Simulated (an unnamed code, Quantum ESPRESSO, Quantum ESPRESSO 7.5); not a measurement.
# STM maps of Mo(110), 3 layers, 2×2 cell, N on a longbridge site

What would a tunnelling microscope show on Mo(110), 3 layers, 2×2 cell, N on a longbridge site at either bias?

Program: Quantum ESPRESSO 7.5. Level of theory: plane-wave DFT, LDA, GBRV ultrasoft pseudopotentials (geometry and cross-check by the unnamed code with PAW datasets; geometry under PBE). Results are calculated unless marked as measured.

This is a report of a sequence of runs, with most program output left out.

**1. The starting structure**

The cell holds 13 atoms: 12 Mo and 1 N. Its edges and angles: a = 5.456 Å, b = 5.456 Å, c = 21.455 Å, α = 90.0°, β = 90.0°, γ = 70.5°. It derives from Mo. Vacuum lies along c.

This run has no spin polarisation although its electron count is odd. A spin-polarised state was not tried and may lie lower.

**2. Geometry from the unnamed code**

The geometry comes first, from a plane-wave PAW code, so that the later runs on this slab share one structure.

Input file input.yaml:

```yaml
crystal:
  lattice:
    - [4.4547727215, -3.15, 0.0]
    - [4.4547727215, 3.15, 0.0]
    - [0.0, 0.0, 21.4547727215]
  atoms:
    - { symbol: Mo, position: [0.0, 0.0, 0.3495725682] }
    - { symbol: Mo, position: [0.0, 0.5, 0.3495725682] }
    - { symbol: Mo, position: [0.5, 0.0, 0.3495725682] }
    - { symbol: Mo, position: [0.5, 0.5, 0.3495725682] }
    - { symbol: Mo, position: [0.25, 0.25, 0.4533903242] }
    - { symbol: Mo, position: [0.25, 0.75, 0.4533903242] }
    - { symbol: Mo, position: [0.75, 0.25, 0.4533903242] }
    - { symbol: Mo, position: [0.75, 0.75, 0.4533903242] }
    - { symbol: Mo, position: [0.0, 0.0, 0.5572080803] }
    - { symbol: Mo, position: [0.0, 0.5, 0.5572080803] }
    - { symbol: Mo, position: [0.5, 0.0, 0.5572080803] }
    - { symbol: Mo, position: [0.5, 0.5, 0.5572080803] }
    - { symbol: "N", position: [0.25, 0.25, 0.6321015046] }
kpoints:
  mp_grid: { grid: [4, 4, 1] }
hamiltonian:
  xc: pbe
scf:
  occupations: { method: fermi_dirac, width: 0.05 }
  convergence: { dr2_threshold: 1.0e-08 }
relax:
  f_tol: 0.02
  constraints: [{ sites: [0, 1, 2, 3] }]
output:
  write_potential: true
  write_density: true
  volumetric_format: npy
```

Run with:

```sh
$ dft run input.yaml --threads 4 --pin off --max-ram 8192MiB --backend cpu --events-out ev --progress --plain --runs-dir out
```

The job ended after 70 s (4 threads of Arm Neoverse V2, shared host; peak memory 1.6 GiB).

The steps of the relaxation:

```
step  energy less that of the first step (eV)  largest force component (eV/Å)
   1                                   0.0000                          5.0885
   2                                  -0.9872                          3.4531
   3                                  -1.4511                          0.6583
   4                                  -1.5760                          0.3338
   5                                  -1.6057                          0.1671
   6                                  -1.6091                          0.1337
   7                                  -1.6109                          0.0549
   8                                  -1.6112                          0.0039
```

Forces are held to the 4 operations that the run works with; a distortion that breaks them can't arise in this run.

The atoms that moved most (Å):

```
atom      dx      dy      dz  length
 N13   0.000   0.000  -0.596   0.596
 Mo8   0.000   0.000  -0.117   0.117
 Mo9  -0.017   0.000  -0.103   0.105
Mo12   0.017   0.000  -0.103   0.105
 Mo5   0.000   0.000  -0.094   0.094
Mo10   0.000   0.024  -0.084   0.088
Mo11   0.000  -0.024  -0.084   0.088
 Mo7   0.000   0.000  -0.020   0.020
```

The relaxation lowers the energy by 124 meV an atom. Held were the atoms numbered 1, 2, 3 and 4; the forces quoted are those on the free ones.

Read from the output:

```
free energy             : -59847.8735 eV
energy at zero smearing : -59847.8309 eV
smearing term TS        : 0.08517 eV
Fermi energy            : 3.509 eV
symmetry operations     : 4
```

**3. Self-consistent run**

The faces differ, yet the run goes without a dipole correction: the window maps sit close to the surface, but its vacuum levels are no clean work functions.

Level of this step: plane-wave DFT, LDA, GBRV ultrasoft pseudopotentials (Quantum ESPRESSO 7.5).

Input file scf.in:

```
&control
  prefix = 'scf'
  outdir = './out'
  pseudo_dir = './pseudo'
  calculation = 'scf'
  tprnfor = .true.
/
&system
  ibrav = 0
  nat = 13
  ntyp = 2
  ecutwfc = 40
  ecutrho = 200
  occupations = 'smearing'
  smearing = 'gaussian'
  degauss = 0.01
/
&electrons
  conv_thr = 1e-07
  mixing_beta = 0.4
  electron_maxstep = 120
  mixing_mode = 'local-TF'
/
ATOMIC_SPECIES
  Mo  95.9500  mo_lda_v1.uspp.F.UPF
  N   14.0070  n_lda_v1.2.uspp.F.UPF
CELL_PARAMETERS angstrom
  4.45477272150000 -3.15000000000000 0.00000000000000
  4.45477272150000 3.15000000000000 0.00000000000000
  0.00000000000000 0.00000000000000 21.45477272150000
ATOMIC_POSITIONS crystal
  Mo  0.000000000000 0.000000000000 0.349572568200
  Mo  0.000000000000 0.500000000000 0.349572568200
  Mo  0.500000000000 0.000000000000 0.349572568200
  Mo  0.500000000000 0.500000000000 0.349572568200
  Mo  0.250000000000 0.250000000000 0.449017145231
  Mo  0.250000000000 0.750000000000 0.452445213960
  Mo  0.750000000000 0.250000000000 0.452445213960
  Mo  0.750000000000 0.750000000000 0.447916463366
  Mo  -0.001916273108 -0.001916273108 0.552385243231
  Mo  -0.003811484511 0.503811484511 0.553284718737
  Mo  0.503811484511 -0.003811484511 0.553284718737
  Mo  0.501916273108 0.501916273108 0.552385243231
  N   0.250000000000 0.250000000000 0.604320996504
K_POINTS automatic
  4 4 1 0 0 0
```

Run with:

```sh
$ OMP_NUM_THREADS=1 mpirun -n 4 pw.x -nk 1 -in scf.in > scf.out
```

Numbers from this step:

| Property | Result |
| --- | --- |
| free energy | -23039.9783 eV |
| energy at zero smearing | -23039.9313 eV |
| Fermi energy | 3.279 eV |

Routines nest. By routine:

```
     routine  calls
       PWSCF      1
   electrons      1
     c_bands     20
     cegterg    140
       h_psi    648
        fftw  81166
    vloc_psi    648
    sum_band     20
      calbec    816
h_psi:calbec    648
       s_psi    648
  add_vuspsi    648
     cdiaghg    641
     mix_rho     20
```

**4. Potential by pp.x**

The electrostatic potential (plot_num = 11) is written and averaged over planes.

Input file pot.in:

```
&inputpp
  prefix = 'scf'
  outdir = './out'
  filplot = 'pot.dat'
  plot_num = 11
/
```

Run with:

```sh
$ OMP_NUM_THREADS=1 mpirun -n 4 pp.x -in pot.in > pot.out
```

Numbers from this step:

- slope of the potential above: -0.03507 eV/Å
- upper vacuum line continued to the top atoms, over the Fermi level: 5.412 eV
- slope of the potential below: -0.03555 eV/Å
- lower vacuum line continued to the bottom atoms, over the Fermi level: 4.849 eV

Electrostatic potential energy of an electron; zero at the Fermi level. Table of potential energy, planar mean by z:

```
z (Å)  potential energy, planar mean (eV)
    0                                5.11
    1                                5.08
    2                                5.04
    3                                5.01
    4                                4.96
    5                                4.78
    6                                3.09
    7                               -16.4
    8                               -16.5
    9                               -9.69
   10                               -24.8
   11                               -4.18
   12                               -32.1
   13                               -2.31
   14                                4.88
   15                                5.32
   16                                5.30
   17                                5.27
   18                                5.24
   19                                5.20
   20                                5.17
   21                                5.13
```

The vacuum slopes by 35 meV/Å, alike on both sides: the field of the images of an uncorrected polar slab, so these levels are no clean work functions.

**5. Non-self-consistent run on a denser mesh**

An energy window needs more k-points and empty bands than the ground state, and tightly converged tails in the vacuum.

nscf.in, as its differences from the input of step 3:

```diff
@@ -1,7 +1,6 @@
 &control
-  prefix = 'scf'
+  prefix = 'nscf'
   outdir = './out'
   pseudo_dir = './pseudo'
-  calculation = 'scf'
-  tprnfor = .true.
+  calculation = 'nscf'
 /
@@ -16,5 +15,6 @@
   degauss = 0.01
+  nbnd = 100
 /
 &electrons
-  conv_thr = 1e-07
+  conv_thr = 1e-09
   mixing_beta = 0.4
@@ -22,2 +22,3 @@
   mixing_mode = 'local-TF'
+  diago_full_acc = .true.
 /
@@ -45,2 +46,2 @@
 K_POINTS automatic
-  4 4 1 0 0 0
+  8 8 1 0 0 0
```

Run with:

```sh
$ cp -r out/scf.save out/nscf.save
$ cp out/scf.xml out/nscf.xml
$ OMP_NUM_THREADS=1 mpirun -n 4 pw.x -nk 1 -in nscf.in > nscf.out
```

Numbers from this step:

```
Fermi energy : 3.284 eV
```

Routines nest. By routine:

```
     routine   calls
       PWSCF       1
   electrons       1
     c_bands       1
     cegterg     112
       h_psi    2192
    vloc_psi    2192
        fftw  154180
h_psi:calbec    2192
      calbec    2192
  add_vuspsi    2192
       s_psi    2192
     cdiaghg    2080
       g_psi    2059
    init_run       1
```

**6. Image for the window -0.5 to 0 eV**

plot_num = 10 sums |ψ|² between emin and emax. In the Tersoff-Hamann picture the current is taken as proportional to this sum, best at low bias; filled states show at negative sample bias.

Input file ildos0.in:

```
&inputpp
  prefix = 'nscf'
  outdir = './out'
  filplot = 'ildos0.dat'
  plot_num = 10
  emin = 2.7837
  emax = 3.2837
/
```

Run with:

```sh
$ OMP_NUM_THREADS=1 mpirun -n 4 pp.x -in ildos0.in > ildos0.out
```

This step gave:

```
corrugation, -0.5 to 0 eV, current set at 2.5 Å                                   : 0.6579 Å
decay constant κ of the states from -0.5 to 0 eV (the density falls as exp(−2κz)) : 1.345 Å⁻¹
```

Window -0.5 to 0 eV. The planar mean of the window's density by height over the top atom:

```
height over the top atom (Å)  planar mean of the window's density (e/Å³)
                        1.50                                      5.8e-4
                        1.70                                      3.4e-4
                        1.90                                      2.0e-4
                        2.10                                      1.2e-4
                        2.30                                      6.7e-5
                        2.50                                      3.9e-5
                        2.70                                      2.3e-5
                        2.90                                      1.4e-5
                        3.10                                      8.3e-6
                        3.30                                      4.9e-6
                        3.50                                      2.7e-6
                        3.70                                      1.3e-6
                        3.90                                      6.6e-7
                        4.10                                      5.1e-7
                        4.30                                      5.8e-7
                        4.50                                      5.7e-7
                        4.70                                      3.4e-7
                        4.90                                     -8.4e-9
```

Density over a1 and a2. Window -0.5 to 0 eV about the Fermi level; constant height, 2.5 Å over the top atom.

Ten even steps from '_' (1.58 × 1e-5 e/Å³) to '@' (6.45 × 1e-5 e/Å³), each cell a mean:
```
%%****==::::::..::::::......::::::==--++####%%%%%%%%%%@@@@@@
%%##**++==::........::::::::..--==++++****##%%%%@@%%%%@@@@@@
%%%%##**==::--====----==--====++==++****##%%##@@@@@@%%%%%%%%
##**##++====++**====--======++**##****%%##%%@@%%@@@@@@@@%%%%
##****==++****++==++++**++**####%%####@@%%%%##@@%%%%@@@@%%%%
%%**********++****##****++****@@@@%%%%%%%%%%%%##%%@@%%##%%%%
**++++==++====++++++++++==****%%%%@@@@@@@@%%%%%%##%%%%######
**========----++++==--==**%%##%%%%%%@@@@@@@@%%@@%%%%******++
==----------::--::::--****##%%@@@@%%%%%%@@@@%%####******====
::..::......__......--==++**##%%@@@@@@%%%%%%%%%%##**====++--
::..__::..----........::==++##%%%%%%@@%%%%##@@%%##**++----..
::......__..__..::......::==****####%%##******##**++==::..::
__::::..........__..______::::==++****##**++****======--::..
..__..::::..::::........____..::--==**++==++****======::....
::........--------::..........__::------==**##++==------..::
....::..----====::--....__......::..::==++****++==----....::
..::__..::==::--==----::__......::..--++++++**++++++==::....
..........::------==--::..::..--..__::--====****++==--..::..
....__........------::......__::::..==--==++****++--====--..
::..__..__..__........::............--====++**++==++****====
====::____......::::__..::::____....--====++##****######**++
##**--::..............__..__::::::::==++**##########%%@@%%%%
```
Columns: a1 from 0 to 0.979; rows upwards: a2 from 0 to 0.979.

Tip height over the top atom over a1 and a2. Window -0.5 to 0 eV about the Fermi level; constant current, set by the mean density at 2.5 Å.

Ten even steps from '0' (2.26 Å) to '9' (2.71 Å), each cell a mean:
```
675443210112132445567799889878
876554543323334456677898999998
976665444444555566777798889999
887876564455566767778888899998
888876656556666778888899988898
777766666667878898989989989989
767555556667888889899998987876
656545455587678899989888877776
444434334445667899998898877655
333222223444567779998888777554
222111111224456778888888676445
221121110001345677789886655432
211212111101214456667877755432
021223332211011445568776554321
112234444321100234466666554321
111244445432200125455666544320
101234455443211113355565655421
101123444443211113444566655442
101112344333211112344566685543
421111122322211123455678876654
442110001121112233456678877666
653311111111131233566778889776
```
Columns: a1 from 0 to 0.979; rows upwards: a2 from 0 to 0.979.

Density of the states in the window in the ca plane at fractional y = 0.250, with atoms of Mo and N within 0.2 Å of it.

Values in units of 1e-2 Å⁻³, 8 rows by 16 columns, each cell a mean:
```
0.1 0.8 2.3 1.6 1.3 2.7 0.9 1.3 1.0 0.2 0.0 0.0 0.0 0.0 0.0 0.0
0.1 0.7 2.0 1.7 2.8 4.6 2.4 1.6 1.4 0.3 0.0 0.0 0.0 0.0 0.0 0.0
0.1 0.8 2.1 1.7 2.3 4.4 1.9 1.5 1.3 0.3 0.0 0.0 0.0 0.0 0.0 0.0
0.1 0.8 2.4 1.6 1.1 1.8 0.7 1.2 0.9 0.2 0.0 0.0 0.0 0.0 0.0 0.0
0.1 0.8 2.1 1.6 1.4 2.8 1.1 0.8 0.6 0.4 0.0 0.0 0.0 0.0 0.0 0.0
0.1 0.7 1.6 1.5 3.7 5.6 2.5 0.6 4.3 3.1 0.1 0.0 0.0 0.0 0.0 0.0
0.1 0.7 1.8 1.5 2.9 5.0 2.0 0.6 2.4 1.9 0.1 0.0 0.0 0.0 0.0 0.0
0.1 0.8 2.3 1.6 1.0 1.9 0.8 1.0 0.6 0.2 0.0 0.0 0.0 0.0 0.0 0.0
```
Columns run along c (16.0 Å, from fractional 0.21 to 0.95 of the cell), rows up along a (5.5 Å). Atoms in or near the plane, at fractional coordinates: Mo at (0.45, 0.25), Mo at (0.45, 0.75), N at (0.60, 0.25).

Shared out to the nearest atoms, the density of the states in the window has 97 % on Mo; its largest share on one atom is 12 % (Mo4), and it takes 9 of the 13 atoms to pass 80 %.

**7. Image for the window 0 to 0.5 eV**

Input file ildos1.in:

```
&inputpp
  prefix = 'nscf'
  outdir = './out'
  filplot = 'ildos1.dat'
  plot_num = 10
  emin = 3.2837
  emax = 3.7837
/
```

Run with:

```sh
$ OMP_NUM_THREADS=1 mpirun -n 4 pp.x -in ildos1.in > ildos1.out
```

Numbers from this step:

- corrugation, 0 to 0.5 eV, current set at 2.5 Å: 0.7104 Å
- decay constant κ of the states from 0 to 0.5 eV (the density falls as exp(−2κz)): 1.205 Å⁻¹

Window 0 to 0.5 eV. Table of planar mean of the window's density by height over the top atom:

```
height over the top atom (Å)  planar mean of the window's density (e/Å³)
                        1.50                                      6.8e-4
                        1.70                                      4.1e-4
                        1.90                                      2.5e-4
                        2.10                                      1.5e-4
                        2.30                                      9.1e-5
                        2.50                                      5.5e-5
                        2.70                                      3.4e-5
                        2.90                                      2.1e-5
                        3.10                                      1.2e-5
                        3.30                                      7.5e-6
                        3.50                                      4.7e-6
                        3.70                                      3.0e-6
                        3.90                                      2.0e-6
                        4.10                                      1.3e-6
                        4.30                                      8.0e-7
                        4.50                                      3.9e-7
                        4.70                                      1.4e-7
                        4.90                                      7.5e-8
```

Density over a1 and a2. Window 0 to 0.5 eV about the Fermi level; constant height, 2.5 Å over the top atom.

Values in units of 1e-5 e/Å³, 12 rows by 16 columns, each cell a mean:
```
8.4 7.3 6.3 4.8 3.8 3.6 3.7 3.8 4.3 5.1 5.9 6.3 7.6 8.2 9.3 9.4
8.8 8.3 6.7 5.9 5.5 5.2 4.9 5.4 5.5 5.8 5.7 6.2 7.4 7.8 8.7 8.8
7.5 6.9 7.0 6.6 6.3 6.5 6.5 6.8 6.9 6.0 6.4 6.0 6.9 6.7 8.0 7.7
6.1 6.0 6.1 5.9 6.6 6.7 6.7 7.6 7.9 8.1 7.5 7.0 6.2 6.2 5.6 6.3
5.4 4.7 4.7 5.1 5.5 6.0 7.9 8.8 9.3 9.1 8.3 8.0 6.3 5.8 5.9 5.2
3.8 3.6 3.2 3.5 4.0 5.6 6.4 7.6 8.9 9.2 8.8 7.8 7.1 5.9 5.1 4.3
2.9 3.1 2.3 2.5 3.1 4.3 4.7 6.6 7.4 8.3 8.6 7.1 7.0 5.3 4.9 3.7
2.7 2.2 2.0 2.1 2.7 2.7 4.1 4.8 5.6 7.1 6.9 6.8 7.0 5.3 4.5 3.4
2.9 2.3 2.5 2.8 2.3 2.9 2.9 3.3 4.2 4.7 6.3 6.5 6.5 5.8 4.9 3.8
3.9 3.2 2.5 2.2 2.4 2.3 2.1 2.6 3.6 4.1 5.4 6.1 6.8 6.4 5.4 5.2
5.3 4.6 3.4 2.6 2.5 1.9 2.3 2.9 3.6 3.8 4.9 6.6 6.6 7.1 7.8 6.3
7.4 5.6 4.9 3.5 2.9 2.6 3.0 2.8 3.5 4.8 5.4 6.4 7.4 8.6 8.9 8.0
```
Columns: a1 from 0 to 0.979; rows upwards: a2 from 0 to 0.979.

Tip height over the top atom over a1 and a2. Window 0 to 0.5 eV about the Fermi level; constant current, set by the mean density at 2.5 Å.

Ten even steps from '0' (2.18 Å) to '9' (2.74 Å), each cell a mean:
```
897666533222222344456677899988
888766654434434546566778899999
988777665545555555666677788999
989878666566556666665787788889
888877766666676777778767787888
777767666677878877877766687787
766665566787899888777777766766
655555567777889999888778666665
554444556677788999988778756654
432333335567788989998877665543
211121223445778889999877755543
121001112244577888889886655432
110000111223556777879887655431
100000011013335566778876665432
110000111111233466777776664431
211101102111112346676666565433
310111110010102234567766667543
332111011100101224555667777655
442211110000000223456677777766
644421111000000124455678887777
765433210100002123555678998888
877653322110111234566778899898
```
Columns: a1 from 0 to 0.979; rows upwards: a2 from 0 to 0.979.

(Continued in part 2 of 2.)

[Logs are printed without paths, hosts, clocks, repeated set-up lines and the standing remarks that a program may print on its own settings, such as how far it seeks lower states.]

[Hosts, paths, dates, database ids (printed as entryN), source tags and the programs' standing remarks are cut or masked in the printed files.]

[Maps of the electrostatic potential energy from the unnamed code leave out the sawtooth potential of an applied field or a dipole correction, so their vacuum need not be flat; planar profiles and work functions include it.]
